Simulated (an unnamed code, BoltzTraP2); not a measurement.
# Carriers in LuCuSe2 (invented, CuAu-ordered zincblende type), part 2 of 3

How do electrons and holes move in LuCuSe2 (invented, CuAu-ordered zincblende type)? Find the band edges, their curvature and the transport coefficients against doping.

unnamed code; DFT PBEsol, scalar-relativistic, plane waves, PAW.

So far, gap on the ground-state mesh (eV): step 2 (a first look on a coarse mesh) 0.582; step 3 (relaxing cell and atoms) 1.04.

## (4) Relaxing the structure

Gaps and masses hang on the geometry, which is therefore relaxed at this level first.

The input, input.yaml:

```yaml
crystal:
  lattice:
    - [4.2075381988, 0.0, 0.0]
    - [0.0, 4.2075381988, 0.0]
    - [0.0, 0.0, 5.6644427931]
  atoms:
    - { symbol: Cu, position: [0.0, 0.0, 0.0] }
    - { symbol: Lu, position: [0.5, 0.5, 0.5] }
    - { symbol: Se, position: [0.0, 0.5, 0.216232461] }
    - { symbol: Se, position: [0.5, 0.0, 0.783767539] }
kpoints:
  mp_grid: { grid: [6, 6, 6] }
hamiltonian:
  xc: pbesol
scf:
  occupations: { method: gaussian, width: 0.02 }
output:
  forces: true
  stress: true
  eigenvalues: true
relax:
  adjacent_minimum: "off"
  f_tol: 0.005
  max_steps: 80
  cell: { stress_tol: 0.05 }
```

Command:

```sh
$ dft run input.yaml --threads 2 --pin off --max-ram 5120MiB --backend cpu --events-out ev --progress --plain --runs-dir out
```

Numbers of over 12 decimals in the logs are rounded to 6 here.

What it wrote:

```text
[...]
Crystal: 4 atoms, lattice volume = 100.280 Å³
Basis set: ecut = 420 eV, 1927 PW (Γ), exchange–correlation on 60×60×80 points (8 copies of the dense FFT grid, shifted against one another)
Bands: 46, of which v1, the nominal top of the filled ones, is band 38 counted from 1 (37 counted from 0)
Symmetry: 8 space group operations
[...]
k-points: 40 of 216 (time reversal used)
[...]
--- Relaxed structure (4 steps of the walk, 4 accepted, 1 SCFs on fresh bases) ---
[...]
cell:  # Å, volume = 100.1680 Å³
    - [4.213723, 0, 0]
    - [0, 4.213723, 0.0]
    - [0, 0.0, 5.641533]
  atoms:
    - { symbol: Cu, position: [0, 0, 0] }
    - { symbol: Lu, position: [0.5, 0.5, 0.500000] }
    - { symbol: Se, position: [0, 0.5, 0.215119] }
    - { symbol: Se, position: [0.5, 0, 0.784881] }
[key lines of the parts left out:]
SCF converged after 7 iterations
Free energy (F): -32052.423436 eV
Fermi energy:    9.785964 eV
P = ⅓ Tr σ = 0.0102 GPa (0.102 kbar)
```

It took 17 s on 2 threads of AMD EPYC 9R45, shared host; peak memory 0.55 GiB; 34 s of CPU time.

Relaxation path:

| step | energy less that of the first step (eV) | largest force component (eV/Å) | pressure (GPa) | volume (Å³) |
| --- | --- | --- | --- | --- |
| 1 | 0.0000 | 0.0515 | 0.00 | 100.28 |
| 2 | -0.0002 | 0.0227 | -0.14 | 100.39 |
| 3 | -0.0004 | 0.0024 | -0.02 | 100.22 |
| 4 | -0.0005 | 0.0001 | 0.01 | 100.17 |
| 5* | -0.0005 | 0.0001 | 0.01 | 100.17 |

Relaxation steps marked * repeat the geometry before them on a plane-wave basis chosen anew for their cell, so energy and pressure can jump there.

Forces are held to the 8 operations that the run works with; a distortion that breaks them can't arise in this run.

| conventional cell, symmetrised | before | after | change |
| --- | --- | --- | --- |
| a (Å) | 4.208 | 4.214 | +0.1 % |
| b (Å) | 4.208 | 4.214 | +0.1 % |
| c (Å) | 5.664 | 5.642 | -0.4 % |
| volume (Å³/atom) | 25.07 | 25.04 | -0.1 % |

The relaxed structure:

```cif
data_structure
_symmetry_space_group_name_H-M 'P 1'
_symmetry_Int_Tables_number 1
_cell_length_a 4.2137
_cell_length_b 4.2137
_cell_length_c 5.6415
_cell_angle_alpha 90.000
_cell_angle_beta 90.000
_cell_angle_gamma 90.000
_cell_volume 100.17
loop_
_atom_site_label
_atom_site_type_symbol
_atom_site_fract_x
_atom_site_fract_y
_atom_site_fract_z
_atom_site_occupancy
Cu1 Cu 0.00000 0.00000 0.00000 1
Lu2 Lu 0.50000 0.50000 0.50000 1
Se3 Se 0.00000 0.50000 0.21512 1
Se4 Se 0.50000 0.00000 0.78488 1
```

Numbers from this step:

| Item | Value |
| --- | --- |
| free energy | -32052.4234 eV |
| pressure | 0.01019 GPa |
| energy per atom | -8013.1059 eV |
| volume per atom | 25.04 Å³ |
| gap on the ground-state mesh | 1.052 eV |
| direct gap on the ground-state mesh | 1.405 eV |

## (5) Tight relaxation

The runs that follow take small differences, which need a base closer to rest than an ordinary relaxation gives.

input.yaml, the sections that differ from step 4:

```yaml
crystal:
  lattice:
    - [4.213722932, 0.0, 0.0]
    - [0.0, 4.213722932, 0.0]
    - [0.0, 0.0, 5.6415333789]
  atoms:
    - { symbol: Cu, position: [0.0, 0.0, 0.0] }
    - { symbol: Lu, position: [0.5, 0.5, 0.5] }
    - { symbol: Se, position: [0.0, 0.5, 0.2151188752] }
    - { symbol: Se, position: [0.5, 0.0, 0.7848811248] }
scf:
  occupations: { method: fixed }
relax:
  adjacent_minimum: "off"
  f_tol: 0.001
  max_steps: 60
  cell: { stress_tol: 0.01 }
# kpoints, hamiltonian, output: as in step 4
```

What it wrote:

```text
[...]
Crystal: 4 atoms, lattice volume = 100.168 Å³
Basis set: ecut = 420 eV, 1935 PW (Γ), exchange–correlation on 60×60×80 points (8 copies of the dense FFT grid, shifted against one another)
Bands: 46, of which v1, the nominal top of the filled ones, is band 38 counted from 1 (37 counted from 0)
Symmetry: 8 space group operations
[...]
k-points: 40 of 216 (time reversal used)
[...]
--- Relaxed structure (3 steps of the walk, 3 accepted, 1 SCFs on fresh bases) ---
[...]
cell:  # Å, volume = 100.1875 Å³
    - [4.215266, 0, 1.913963941837345e-19]
    - [0, 4.215266, 0]
    - [2.562506277260472e-19, 0, 5.638498]
  atoms:
    - { symbol: Cu, position: [0, 0, 0] }
    - { symbol: Lu, position: [0.5, 0.5, 0.5] }
    - { symbol: Se, position: [0, 0.5, 0.215113] }
    - { symbol: Se, position: [0.5, 0, 0.784887] }
[key lines of the parts left out:]
SCF converged after 8 iterations
Free energy (F): -32052.423440 eV
Fermi energy:    9.255863 eV
P = ⅓ Tr σ = -0.0029 GPa (-0.029 kbar)
```

Wall time 15 s (2 threads); peak memory 0.53 GiB.

Little changed from the start: no atom moved by 0.005 Å and no cell edge by 0.1 %.

This step gave:

* pressure: -0.002946 GPa
* volume per atom: 25.05 Å³
* gap on the ground-state mesh: 1.054 eV
* direct gap on the ground-state mesh: 1.407 eV

## (6) Band mesh and path

A mesh of 14×14×10 points at fixed density shows where the extrema lie and feeds the interpolation.

The input, input.yaml:

```yaml
crystal:
  lattice:
    - [4.2152658082, 0.0, 0.0]
    - [0.0, 4.2152658082, 0.0]
    - [0.0, 0.0, 5.6384980061]
  atoms:
    - { symbol: Cu, position: [0.0, 0.0, 0.0] }
    - { symbol: Lu, position: [0.5, 0.5, 0.5] }
    - { symbol: Se, position: [0.0, 0.5, 0.2151130061] }
    - { symbol: Se, position: [0.5, 0.0, 0.7848869939] }
kpoints:
  mp_grid: { grid: [6, 6, 6] }
  band_path:
    path:
      - [[0.0, 0.0, 0.0], [0.0, 0.5, 0.0], [0.5, 0.5, 0.0], [0.0, 0.0, 0.0], [0.0, 0.0, 0.5], [0.0, 0.5, 0.5], [0.5, 0.5, 0.5], [0.0, 0.0, 0.5]]
      - [[0.0, 0.5, 0.0], [0.0, 0.5, 0.5]]
      - [[0.5, 0.5, 0.0], [0.5, 0.5, 0.5]]
    npoints: 8
hamiltonian:
  xc: pbesol
scf:
  occupations: { method: gaussian, width: 0.01 }
  n_extra_bands: 10
output:
  eigenvalues: true
  boltztrap: { nscf_kmesh: [14, 14, 10] }
checkpoint:
  read: start.run
  write: ck
  compress: false
  write_wavefunctions: false
  write_every: 100000
```

What it wrote:

```text
Warning: checkpoint.read: basis.xc_grid differs: saved 2, current 1 (points along each axis for each point of the dense box; where the key is left out runs that use forces, runs that use the stress, dielectric runs by a finite field, finite-displacement phonons, runs of phonons.displacement_patterns under a GGA or a meta-GGA, phonons by method: dfpt, dielectric runs by the response, runs on support functions, runs on [...]
[...]
Crystal: 4 atoms, lattice volume = 100.187 Å³
Basis set: ecut = 420 eV, 1935 PW (Γ)
Bands: 48, of which v1, the nominal top of the filled ones, is band 38 counted from 1 (37 counted from 0)
Symmetry: 8 space group operations
[...]
k-points: 40 of 216 (time reversal used)
[...]
SCF iter   2: F=-32052.423445 eV  HF=-32052.423445 eV  |F-HF|=7.35e-10  |Δ(HF+E_count)|=   3.91e-7  Δρ=8.32e-7  dr2=4.93e-10  ethr=1.00e-12  ⟨swp⟩=9.7  Hψ=11305  notcnv=0
SCF 1 converged in 2 iterations: F = -32052.423445 eV  dr2 = 4.93e-10
[...]
NSCF: frozen V_eff on 75 k-points
[...]
SCF converged after 2 iterations
Free energy (F): -32052.423445 eV
[...]
Internal energy: -32052.423445 eV  (E = F + TS)
E sigma→0 (E₀):  -32052.423445 eV
Fermi energy:    9.782949 eV
[...]
--- Band table (eV; the first three rows and the last of 40) ---
  k-point 0: bands = [... 34 lower, 7.7779, 8.5931, 8.9031, 8.9031, 10.3100, 11.0399, 11.3386, 12.6546, ... 6 higher]
  k-point 1: bands = [... 34 lower, 7.7250, 8.5208, 8.9908, 8.9908, 10.7033, 11.1175, 11.7392, 12.6556, ... 6 higher]
  k-point 2: bands = [... 34 lower, 7.6514, 8.4457, 9.1667, 9.1667, 11.2809, 11.7361, 12.5605, 12.6577, ... 6 higher]
  k-point 39: bands = [... 34 lower, 7.4874, 7.5658, 7.6693, 8.2160, 11.4016, 11.4016, 12.8928, 12.9185, ... 6 higher]
```

It took 17 s on 2 threads; peak memory 0.79 GiB; 33 s of CPU time.

The electronic bands at the labelled points (eV, zero at the Fermi level of the run; v1 is the highest filled band, c1 the lowest empty one):

| point | v4 | v3 | v2 | v1 | c1 | c2 | c3 | c4 |
| --- | --- | --- | --- | --- | --- | --- | --- | --- |
| Γ | -2.00 | -1.19 | -0.88 | -0.88 | 0.53 | 1.26 | 1.56 | 2.87 |
| halfway | -2.07 | -1.59 | -1.15 | -1.00 | 1.29 | 2.13 | 2.73 | 2.79 |
| X | -1.81 | -1.81 | -1.20 | -1.09 | 1.99 | 2.67 | 2.85 | 2.94 |
| halfway | -1.98 | -1.84 | -1.79 | -1.23 | 1.12 | 1.75 | 1.94 | 3.12 |
| M | -2.27 | -2.25 | -1.88 | -1.47 | 1.10 | 1.18 | 1.18 | 2.82 |
| halfway | -2.03 | -1.67 | -1.58 | -1.21 | 1.33 | 2.00 | 2.38 | 3.65 |
| Γ | -2.00 | -1.19 | -0.88 | -0.88 | 0.53 | 1.26 | 1.56 | 2.87 |
| halfway | -2.10 | -1.31 | -0.70 | -0.70 | 1.28 | 1.51 | 2.36 | 2.87 |
| Z | -2.16 | -1.36 | -0.53 | -0.53 | 1.68 | 2.88 | 2.98 | 3.22 |
| halfway | -2.05 | -1.46 | -0.84 | -0.71 | 1.75 | 2.32 | 2.50 | 3.15 |
| R | -1.76 | -1.74 | -0.96 | -0.73 | 1.69 | 2.12 | 2.56 | 3.11 |
| halfway | -2.08 | -1.88 | -1.59 | -1.31 | 1.62 | 2.12 | 3.00 | 3.01 |
| A | -2.30 | -2.22 | -2.11 | -1.57 | 1.62 | 1.62 | 3.11 | 3.14 |
| halfway | -1.98 | -1.71 | -1.20 | -1.18 | 2.01 | 2.03 | 2.30 | 4.03 |
| Z | -2.16 | -1.36 | -0.53 | -0.53 | 1.68 | 2.88 | 2.98 | 3.22 |
| jump to X | -1.81 | -1.81 | -1.20 | -1.09 | 1.99 | 2.67 | 2.85 | 2.94 |
| halfway | -1.79 | -1.77 | -1.08 | -0.93 | 2.16 | 2.30 | 2.50 | 3.01 |
| R | -1.76 | -1.74 | -0.96 | -0.73 | 1.69 | 2.12 | 2.56 | 3.11 |
| jump to M | -2.27 | -2.25 | -1.88 | -1.47 | 1.10 | 1.18 | 1.18 | 2.82 |
| halfway | -2.28 | -2.24 | -1.86 | -1.67 | 1.40 | 1.40 | 2.06 | 2.92 |
| A | -2.30 | -2.22 | -2.11 | -1.57 | 1.62 | 1.62 | 3.11 | 3.14 |

On this path the gap is indirect, 1.05 eV, with the valence top at Z and the conduction bottom at Γ. The least direct gap is 1.41 eV.

## (7) Locating the extrema

An extremum need not lie on a mesh point. Small steps around each candidate give slope and curvature, and a Newton step moves towards the true extremum.

input.yaml, the sections that differ from step 6:

```yaml
kpoints:
  mp_grid: { grid: [6, 6, 6] }
output:
  eigenvalues: true
  eigenstates:
    kpoints:
      - [0.357142857, -0.5, 0.0]
      - [0.392857143, -0.5, 0.0]
      - [0.357142857, -0.464285714, 0.0]
      - [0.357142857, -0.5, 0.047772771]
      - [0.382396671, -0.474746186, 0.0]
      - [0.382396671, -0.525253814, 0.0]
      - [0.382396671, -0.5, 0.03378045]
      - [0.382396671, -0.5, -0.03378045]
      - [0.357142857, -0.474746186, 0.03378045]
      - [0.357142857, -0.474746186, -0.03378045]
      - [0.321428571, -0.5, 0.0]
      - [0.357142857, -0.535714286, 0.0]
      - [0.357142857, -0.5, -0.047772771]
      - [0.331889044, -0.525253814, 0.0]
      - [0.331889044, -0.474746186, 0.0]
      - [0.331889044, -0.5, -0.03378045]
      - [0.331889044, -0.5, 0.03378045]
      - [0.357142857, -0.525253814, -0.03378045]
      - [0.357142857, -0.525253814, 0.03378045]
# crystal, hamiltonian, scf, checkpoint: as in step 6
```

What it wrote:

```text
[...]
Crystal: 4 atoms, lattice volume = 100.187 Å³
Basis set: ecut = 420 eV, 1935 PW (Γ)
Bands: 48, of which v1, the nominal top of the filled ones, is band 38 counted from 1 (37 counted from 0)
Symmetry: 8 space group operations
[...]
k-points: 40 of 216 (time reversal used)
[...]
SCF iter   2: F=-32052.423445 eV  HF=-32052.423445 eV  |F-HF|=7.35e-10  |Δ(HF+E_count)|=   3.91e-7  Δρ=8.32e-7  dr2=4.93e-10  ethr=1.00e-12  ⟨swp⟩=9.7  Hψ=11305  notcnv=0
SCF 1 converged in 2 iterations: F = -32052.423445 eV  dr2 = 4.93e-10
[...]
SCF converged after 2 iterations
Free energy (F): -32052.423445 eV
[...]
Internal energy: -32052.423445 eV  (E = F + TS)
E sigma→0 (E₀):  -32052.423445 eV
Fermi energy:    9.782949 eV
[...]
--- Band table (eV; the first three rows and the last of 40) ---
  k-point 0: bands = [... 34 lower, 7.7779, 8.5931, 8.9031, 8.9031, 10.3100, 11.0399, 11.3386, 12.6546, ... 6 higher]
  k-point 1: bands = [... 34 lower, 7.7250, 8.5208, 8.9908, 8.9908, 10.7033, 11.1175, 11.7392, 12.6556, ... 6 higher]
  k-point 2: bands = [... 34 lower, 7.6514, 8.4457, 9.1667, 9.1667, 11.2809, 11.7361, 12.5605, 12.6577, ... 6 higher]
  k-point 39: bands = [... 34 lower, 7.4874, 7.5658, 7.6693, 8.2160, 11.4016, 11.4016, 12.8928, 12.9185, ... 6 higher]
```

Run time: 3.8 s. Hardware: 2 threads; peak memory 0.51 GiB.

## (8) Locating the extrema

input.yaml, the sections that differ from step 7:

```yaml
output:
  eigenvalues: true
  eigenstates:
    kpoints:
      - [0.332582119, -0.5, 0.0]
      - [0.344486881, -0.5, 0.0]
      - [0.332582119, -0.488095238, 0.0]
      - [0.332582119, -0.5, 0.015924257]
      - [0.341000057, -0.491582062, 0.0]
      - [0.341000057, -0.508417938, 0.0]
      - [0.341000057, -0.5, 0.01126015]
      - [0.341000057, -0.5, -0.01126015]
      - [0.332582119, -0.491582062, 0.01126015]
      - [0.332582119, -0.491582062, -0.01126015]
      - [0.320677357, -0.5, 0.0]
      - [0.332582119, -0.511904762, 0.0]
      - [0.332582119, -0.5, -0.015924257]
      - [0.324164181, -0.508417938, 0.0]
      - [0.324164181, -0.491582062, 0.0]
      - [0.324164181, -0.5, -0.01126015]
      - [0.324164181, -0.5, 0.01126015]
      - [0.332582119, -0.508417938, -0.01126015]
      - [0.332582119, -0.508417938, 0.01126015]
# crystal, kpoints, hamiltonian, scf, checkpoint: as in step 7
```

What it wrote:

```text
[...]
Crystal: 4 atoms, lattice volume = 100.187 Å³
Basis set: ecut = 420 eV, 1935 PW (Γ)
Bands: 48, of which v1, the nominal top of the filled ones, is band 38 counted from 1 (37 counted from 0)
Symmetry: 8 space group operations
[...]
k-points: 40 of 216 (time reversal used)
[...]
--- Band table (eV; the first three rows and the last of 40) ---
  k-point 0: bands = [... 34 lower, 7.7779, 8.5931, 8.9031, 8.9031, 10.3100, 11.0399, 11.3386, 12.6546, ... 6 higher]
  k-point 1: bands = [... 34 lower, 7.7250, 8.5208, 8.9908, 8.9908, 10.7033, 11.1175, 11.7392, 12.6556, ... 6 higher]
  k-point 2: bands = [... 34 lower, 7.6514, 8.4457, 9.1667, 9.1667, 11.2809, 11.7361, 12.5605, 12.6577, ... 6 higher]
  k-point 39: bands = [... 34 lower, 7.4874, 7.5658, 7.6693, 8.2160, 11.4016, 11.4016, 12.8928, 12.9185, ... 6 higher]
[key lines of the parts left out:]
SCF converged after 2 iterations
Free energy (F): -32052.423445 eV
Fermi energy:    9.782949 eV
```

Wall time 3.8 s (2 threads); peak memory 0.5 GiB; 7.2 s of CPU time.

## (9) Effective masses

The curvature is taken from levels at small steps around each extremum, in 13 directions and at two step lengths.

input.yaml, the sections that differ from step 8:

```yaml
output:
  eigenvalues: true
  eigenstates:
    kpoints:
      - [0.0, 0.0, 0.0]
      - [0.005367043, 0.0, 0.0]
      - [0.0, 0.005367043, 0.0]
      - [0.0, 0.0, 0.007179159]
      - [0.003795073, 0.003795073, 0.0]
      - [0.003795073, -0.003795073, 0.0]
      - [0.003795073, 0.0, 0.005076432]
      - [0.003795073, 0.0, -0.005076432]
      [... 204 more points cut here ...]
# crystal, kpoints, hamiltonian, scf, checkpoint: as in step 8
```

What it wrote:

```text
[...]
Crystal: 4 atoms, lattice volume = 100.187 Å³
Basis set: ecut = 420 eV, 1935 PW (Γ)
Bands: 48, of which v1, the nominal top of the filled ones, is band 38 counted from 1 (37 counted from 0)
Symmetry: 8 space group operations
[...]
k-points: 40 of 216 (time reversal used)
[...]
SCF iter   2: F=-32052.423445 eV  HF=-32052.423445 eV  |F-HF|=7.35e-10  |Δ(HF+E_count)|=   3.91e-7  Δρ=8.32e-7  dr2=4.93e-10  ethr=1.00e-12  ⟨swp⟩=9.7  Hψ=11305  notcnv=0
SCF 1 converged in 2 iterations: F = -32052.423445 eV  dr2 = 4.93e-10
[...]
SCF converged after 2 iterations
Free energy (F): -32052.423445 eV
[...]
Internal energy: -32052.423445 eV  (E = F + TS)
E sigma→0 (E₀):  -32052.423445 eV
Fermi energy:    9.782949 eV
[...]
--- Band table (eV; the first three rows and the last of 40) ---
  k-point 0: bands = [... 34 lower, 7.7779, 8.5931, 8.9031, 8.9031, 10.3100, 11.0399, 11.3386, 12.6546, ... 6 higher]
  k-point 1: bands = [... 34 lower, 7.7250, 8.5208, 8.9908, 8.9908, 10.7033, 11.1175, 11.7392, 12.6556, ... 6 higher]
  k-point 2: bands = [... 34 lower, 7.6514, 8.4457, 9.1667, 9.1667, 11.2809, 11.7361, 12.5605, 12.6577, ... 6 higher]
  k-point 39: bands = [... 34 lower, 7.4874, 7.5658, 7.6693, 8.2160, 11.4016, 11.4016, 12.8928, 12.9185, ... 6 higher]
```

The job ended after 15 s (2 threads; peak memory 0.78 GiB).

This step gave:

| Property | Result |
| --- | --- |
| gap | 1.054 eV |
| least direct gap at the extrema | 1.407 eV |

Principal masses from central differences at 0.008 and 0.03 1/Å; none where several bands meet, where no mass tensor could be fitted or where the gap at the point is too small for a parabola. Band extrema:

| band | point | k1 | k2 | k3 | valleys in the zone | degeneracy | E - E_VBM (eV) | direct gap there (eV) | m1 (m_e) | m2 (m_e) | m3 (m_e) | DOS mass of one valley (m_e) | conductivity mass (m_e) | non-parabolicity (1/eV) |
| --- | --- | --- | --- | --- | --- | --- | --- | --- | --- | --- | --- | --- | --- | --- |
| conduction | Γ | 0 | 0 | 0 | 1 | 1 | 1.054 | 1.407 | 0.192 | 0.192 | 0.295 | 0.222 | 0.218 | - |
| conduction | (0.33,-0.5,0) | 0.3333 | -0.5 | 0 | 4 | 1 | 1.54 | 2.35 | 0.593 | 0.666 | 2.1 | 0.94 | 0.819 | - |
| valence | Z | 0 | 0 | -0.5 | 1 | 2 | 0 | 2.211 | - | - | - | - | - | - |
| valence | R | 0 | -0.5 | -0.5 | 2 | 1 | -0.2067 | 2.422 | 1.05 | 2.5 | 4.85 | 2.34 | 1.93 | - |

Cartesian directions of the cell. Directional masses, by row:

| band | point | branch from the edge | offset from the edge (eV) | m along 100 (m_e) | m along 010 (m_e) | m along 001 (m_e) | m along 110 (m_e) | m along 101 (m_e) | m along 011 (m_e) | m along 111 (m_e) |
| --- | --- | --- | --- | --- | --- | --- | --- | --- | --- | --- |
| conduction | Γ | 1 | 0 | 0.193 | 0.193 | 0.295 | 0.192 | 0.233 | 0.233 | 0.218 |
| conduction | (0.33,-0.5,0) | 1 | 0 | 0.592 | 2.09 | 0.666 | 0.927 | 0.627 | 1.01 | 0.819 |
| valence | Z | 1 | 0 | 2.59 | 2.59 | 1.34 | 1.23 | 1.77 | 1.77 | 1.26 |
| valence | Z | 2 | 0 | 0.568 | 0.568 | 1.34 | 0.744 | 0.793 | 0.793 | 0.871 |
| valence | R | 1 | 0 | 2.38 | 4.8 | 1.04 | 3.32 | 1.5 | 1.7 | 1.95 |

The refined gap is 1.054 eV, within a few meV of the value on the ground-state mesh. Spin–orbit coupling is left out, and with these heavy atoms it can move the edges and change the masses.

(Continued in part 3 of 3.)

[Launcher and loader lines and one remark on files are left out of these logs.]

[Logs are printed without paths, hosts, clocks, repeated set-up lines and the standing remarks that a program may print on its own settings, such as how far it seeks lower states.]

[Hosts, paths, dates, database ids (printed as entryN), source tags and the programs' standing remarks are cut or masked in the printed files.]
